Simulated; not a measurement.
## MgS(100) slab (72 atoms): a reference run and its variants

The cell holds 72 atoms: 36 Mg and 36 S. Its edges and angles: a = 11.031 Å, b = 11.031 Å, c = 21.800 Å, α = 90.0°, β = 90.0°, γ = 90.0°. It derives from MgS (rock-salt). Rock-salt MgS (a = 5.2 Å), (100) slab of 4 repeat layers, 3 x 3 surface cells, 14 Å of vacuum; not relaxed, displaced by a Gaussian of 0.02 Å. Vacuum lies along c.

Geometry: as built.

Reference run: Kohn-Sham DFT, PBE, PAW (set soft_2), plane waves, cutoff 420 eV, Γ point, fixed occupations.

```
r.m.s. force component                           : 0.2823 eV/Å
gap (highest filled to lowest empty level) : 2.862 eV
SCF cycles                                       : 7
time                                             : 29 s on 4 threads of Arm Neoverse V2, shared host
```

Q: Estimate how much each variant changes the results, and its time and memory.
- own harder PAW set (620 eV)
- support functions low
- isolated slab (cell lengthened by the program)
- cutoff 300 eV
- k-mesh 2×2×1
- charge -1 (smearing 0.025 eV, spin polarised)
- functional r2SCAN (500 eV)
- cutoff 500 eV
- repeat of the reference

Each row is set against the plane-wave reference (Kohn-Sham DFT, PBE, PAW (set soft_2), plane waves; r.m.s. force component 0.282 eV/Å). Energies are set beside the reference only for runs with its functional, potentials and electron count. Times are for 4 threads of Arm Neoverse V2, shared host. The reference's time includes ELF and grids, which some other runs skip.

| run | Δ force, r.m.s. (meV/Å) | share of r.m.s. force (%) | Δ energy (meV/atom) | Δ gap (eV) | cycles | time | host memory (GiB) |
| --- | --- | --- | --- | --- | --- | --- | --- |
| reference | - | - | - | - | 7 | 29 s | 2.7 |
| own harder PAW set (620 eV) | 0.669 | 0.237 | - | -0.0038 | 10 | 53 s | 5.4 |
| support functions low | 0.791 | 0.28 | -0.459 | 2.0e-4 | 14 | 93 s | 3.3 |
| isolated slab (cell lengthened by the program) | 0.212 | 0.075 | -2.0e-4 | 0.0022 | 8 | 57 s | 4.7 |
| cutoff 300 eV | 0.711 | 0.252 | 14.8 | 0.0034 | 8 | 17 s | 1.8 |
| k-mesh 2×2×1 | 19.0 | 6.74 | -41.1 | -0.162 | 7 | 2.1 min | 6.3 |
| charge -1 (smearing 0.025 eV, spin polarised) | 18.7 | 6.64 | - | - | 14 | 47 s | 4.4 |
| functional r2SCAN (500 eV) | 25.7 | 9.09 | - | 0.706 | 7 | 66 s | 6.1 |
| cutoff 500 eV | 0.04 | 0.014 | -0.162 | 0 | 7 | 35 s | 3.4 |
| repeat of the reference | 0.001 | 2.0e-4 | 0 | 0 | 7 | 26 s | 2.7 |

Among the changes of functional, dispersion, potentials or spin set against this reference, functional r2SCAN (500 eV) moves the forces most, by 26 meV/Å r.m.s. (9.1 %). Among numerical settings the force difference runs from 0.04 meV/Å (cutoff 500 eV) to 19 meV/Å (k-mesh 2×2×1). The tighter setting k-mesh 2×2×1 moves forces by 6.7 %, so the reference isn't converged in that respect. At 72 atoms the run with support functions low takes roughly 3.2 times the time of plane waves (whose run also made extra analyses, so the like-for-like ratio is larger), in 14 SCF cycles against 7. Differences between support functions and plane waves include what basis error the plane-wave run still has. 

[Logs are printed without paths, hosts, clocks, repeated set-up lines and the standing remarks that a program may print on its own settings, such as how far it seeks lower states.]

[Hosts, paths, dates, database ids (printed as entryN), source tags and the programs' standing remarks are cut or masked in the printed files.]
